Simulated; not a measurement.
# Os(0001) / 5.5 Å vacuum / Zn(0001): current against voltage, part 2 of 2

Aim: the current through Os(0001) / 5.5 Å vacuum / Zn(0001) against voltage, with the density solved under bias.

unnamed code; plane-wave DFT, PBEsol, PAW files; density and current solved under bias between two reservoirs (Landauer), atoms on ideal sites; PAW set soft_1.

So far: Set-up; The bias sweep.

## (2) The bias sweep (continued)

ELF in the ca plane at fractional y = 0.333, with atoms of Os and Zn within 0.2 Å of it. It is the smooth field of the valence electrons, not physical close to the nuclei.

Values, 5 rows by 16 columns, each cell a mean:
```
0.42 0.50 0.33 0.29 0.38 0.55 0.28 0.10 0.02 0.18 0.12 0.12 0.27 0.27 0.25 0.09
0.46 0.52 0.32 0.31 0.39 0.54 0.33 0.08 0.02 0.18 0.07 0.07 0.31 0.40 0.25 0.02
0.41 0.49 0.33 0.30 0.37 0.54 0.28 0.10 0.02 0.18 0.13 0.13 0.27 0.27 0.25 0.09
0.33 0.33 0.31 0.37 0.31 0.34 0.32 0.14 0.01 0.21 0.28 0.24 0.22 0.18 0.25 0.24
0.33 0.33 0.31 0.36 0.31 0.34 0.32 0.14 0.01 0.21 0.28 0.24 0.22 0.18 0.24 0.24
```
Columns run along c (16.0 Å, from fractional 0.38 to 0.62 of the cell), rows up along a (2.7 Å). Atoms in or near the plane, at fractional coordinates: Os at (0.40, 0.67), Os at (0.46, 0.67), Zn at (0.54, 0.67), Zn at (0.61, 0.67).

Valence density in the ca plane at fractional y = 0.333, with atoms of Os and Zn within 0.2 Å of it. It is the smooth field of the valence electrons, not physical close to the nuclei.

Ten steps, logarithmic in the rise over the least value, from '0' (0 e/Å³) to '9' (28 e/Å³), each cell a mean:
```
23554212222124554200000000002342101111101234
25676321111135675310000000013785210111011478
35776421111136776310000000014996210111011599
25665321111135665310000000013675210111111377
23443212222123443100000000001232101111101123
12222112333212222100000000001111001122100111
11221112443211221100000000000111001222100111
12222112332112222100000000001111101121100111
```
Columns run along c (16.0 Å, from fractional 0.38 to 0.62 of the cell), rows up along a (2.7 Å). Atoms in or near the plane, at fractional coordinates: Os at (0.40, 0.67), Os at (0.46, 0.67), Zn at (0.54, 0.67), Zn at (0.61, 0.67).

The biased cycles converged, and the potential of a lead differs from one period to the next by at most 84 meV, more than the few hundredths of an eV wanted.

By hand: at 1.6 V the transmission averages 0.0249 per spin between −V/2 and V/2, so I ≈ G0 T V = 7.748×10⁻⁵ S × 0.0249 × 1.6 V = 3.1e-6 A, against 3.1e-6 A from the program's sum.

## (3) Slope of the curve

This step: plane-wave DFT, PBEsol, PAW files; density and current solved under bias between two reservoirs (Landauer), differences of the sweep; PAW set soft_1.

Table of dI/dV by differences by bias:

| bias (V) | dI/dV by differences (G0 a cell) |
| --- | --- |
| -1.200 | 0.00816 |
| -0.400 | 0.0109 |
| 0.400 | 0.0239 |
| 1.200 | 0.0261 |

Rectification, by row:

| \|V\| (V) | I(+V) / \|I(-V)\| |
| --- | --- |
| 0.8 | 2.196 |
| 1.6 | 2.626 |

## (4) The same junction, with changed settings

A repeat with a deliberate mistake in the input, to see how the program answers it.

This step: plane-wave DFT, PBEsol, PAW files; density and current solved under bias between two reservoirs (Landauer), atoms on ideal sites; changed: output.current_voltage.n_extra_bands = 1.

The input, input.yaml:

```yaml
crystal:
  lattice:
    - [2.7341, 0.0, 0.0]
    - [-1.36705, 2.3678000565, 0.0]
    - [0.0, 0.0, 66.7539222303]
  atoms:
    - { symbol: Os, position: [0.3333333333, 0.6666666667, 0.1048627521] }
    - { symbol: Os, position: [0.6666666667, 0.3333333333, 0.1372181543] }
    - { symbol: Os, position: [0.3333333333, 0.6666666667, 0.1695735565] }
    - { symbol: Os, position: [0.6666666667, 0.3333333333, 0.2019289586] }
    - { symbol: Os, position: [0.3333333333, 0.6666666667, 0.2342843608] }
    - { symbol: Os, position: [0.6666666667, 0.3333333333, 0.266639763] }
    - { symbol: Os, position: [0.3333333333, 0.6666666667, 0.2989951651] }
    - { symbol: Os, position: [0.6666666667, 0.3333333333, 0.3313505673] }
    - { symbol: Os, position: [0.3333333333, 0.6666666667, 0.3637059695] }
    - { symbol: Os, position: [0.6666666667, 0.3333333333, 0.3960613716] }
    - { symbol: Os, position: [0.3333333333, 0.6666666667, 0.4284167738] }
    - { symbol: Os, position: [0.6666666667, 0.3333333333, 0.460772176] }
    - { symbol: Zn, position: [0.6666666667, 0.3333333333, 0.5431643383] }
    - { symbol: Zn, position: [0.3333333333, 0.6666666667, 0.5783616293] }
    - { symbol: Zn, position: [0.6666666667, 0.3333333333, 0.6135589202] }
    - { symbol: Zn, position: [0.3333333333, 0.6666666667, 0.6487562112] }
    - { symbol: Zn, position: [0.6666666667, 0.3333333333, 0.6839535022] }
    - { symbol: Zn, position: [0.3333333333, 0.6666666667, 0.7191507931] }
    - { symbol: Zn, position: [0.6666666667, 0.3333333333, 0.7543480841] }
    - { symbol: Zn, position: [0.3333333333, 0.6666666667, 0.789545375] }
    - { symbol: Zn, position: [0.6666666667, 0.3333333333, 0.824742666] }
    - { symbol: Zn, position: [0.3333333333, 0.6666666667, 0.8599399569] }
    - { symbol: Zn, position: [0.6666666667, 0.3333333333, 0.8951372479] }
kpoints:
  mp_grid: { grid: [8, 8, 1] }
hamiltonian:
  xc: pbesol
  pseudopotentials: { kind: paw, paw: { folder: soft_1 }, xc_functional: pbe }
scf:
  occupations: { method: fermi_dirac, width: 0.1 }
  max_iter: 80
output:
  current_voltage:
    leads: [[5, 7], [16, 18]]
    bias: [0.8, -0.8, 1.6, -1.6]
    kmesh: [18, 18]
    de: 0.036
    electrode_ends: [11, 12]
    n_extra_bands: 1
  write_potential: true
  write_density: true
  volumetric_format: npy
```

On the command line:

```sh
$ dft run input.yaml --threads 4 --pin off --max-ram 15360MiB --backend cpu --events-out ev --progress --plain --runs-dir out
```

Numbers of over 12 decimals in the logs are rounded to 6 here.

Log:

```text
Error: invalid value for `output.current_voltage.n_extra_bands`: gives 163 bands, and more than the SCF's 195 are needed: raise it to 34 or more
```

Run time: 0.13 s. Hardware: 4 threads of Arm Neoverse V1, shared host; peak memory 0.075 GiB.

The input was rejected at the start.

The program's message: “Error: invalid value for `output.current_voltage.n_extra_bands`: gives 163 bands, and more than the SCF's 195 are needed: raise it to 34 or more”

The change that led to it: output.current_voltage.n_extra_bands = 1.

## (5) Summary of results

```json
{
 "conductance at 0 V": "1.5e13 S/m²",
 "current density at -1.6 V": "-1.82e13 A/m²",
 "current density at -0.8 V": "-1.04e13 A/m²",
 "current density at 0.8 V": "2.29e13 A/m²",
 "current density at 1.6 V": "4.79e13 A/m²",
 "voltage drop at 1.6 V": "1.55 V"
}
```

**Reading.** The junction passes 4.8e13 A/m² at 1.6 V and has a conductance of 1.5e13 S/m² at 0 V. With 0.013 G0 per surface cell the junction is in the tunnelling regime. 96.7 % of the bias falls between the cuts in the two leads at 1.6 V, the rest at the reservoirs. From 0.8 to 1.6 V in size, I/V changes by a factor of 1.0 on the positive branch (near linear) and 0.87 on the negative one (near linear). The conductance at 0 V is 0.54 times I/V at 0.8 V: the window of that bias is wider than the energies solved at 0 V, so the cause isn't traced. At ±1.6 V the current is 2.6 times larger when the lower lead has the higher Fermi level, and the half mesh gives the same sense (2.3). The leads' potential fails to repeat by up to 84 meV, more than the few hundredths of an eV wanted. On every other k-point the current differs by up to 19 % (at 1.6 V), so the mesh isn't converged. Spin-orbit coupling is left out, which matters for Os. Zn(0001) is stretched by 2.6 % in plane to fit Os(0001), at its own atomic volume.

[Logs are printed without paths, hosts, clocks, repeated set-up lines and the standing remarks that a program may print on its own settings, such as how far it seeks lower states.]

[Hosts, paths, dates, database ids (printed as entryN), source tags and the programs' standing remarks are cut or masked in the printed files.]
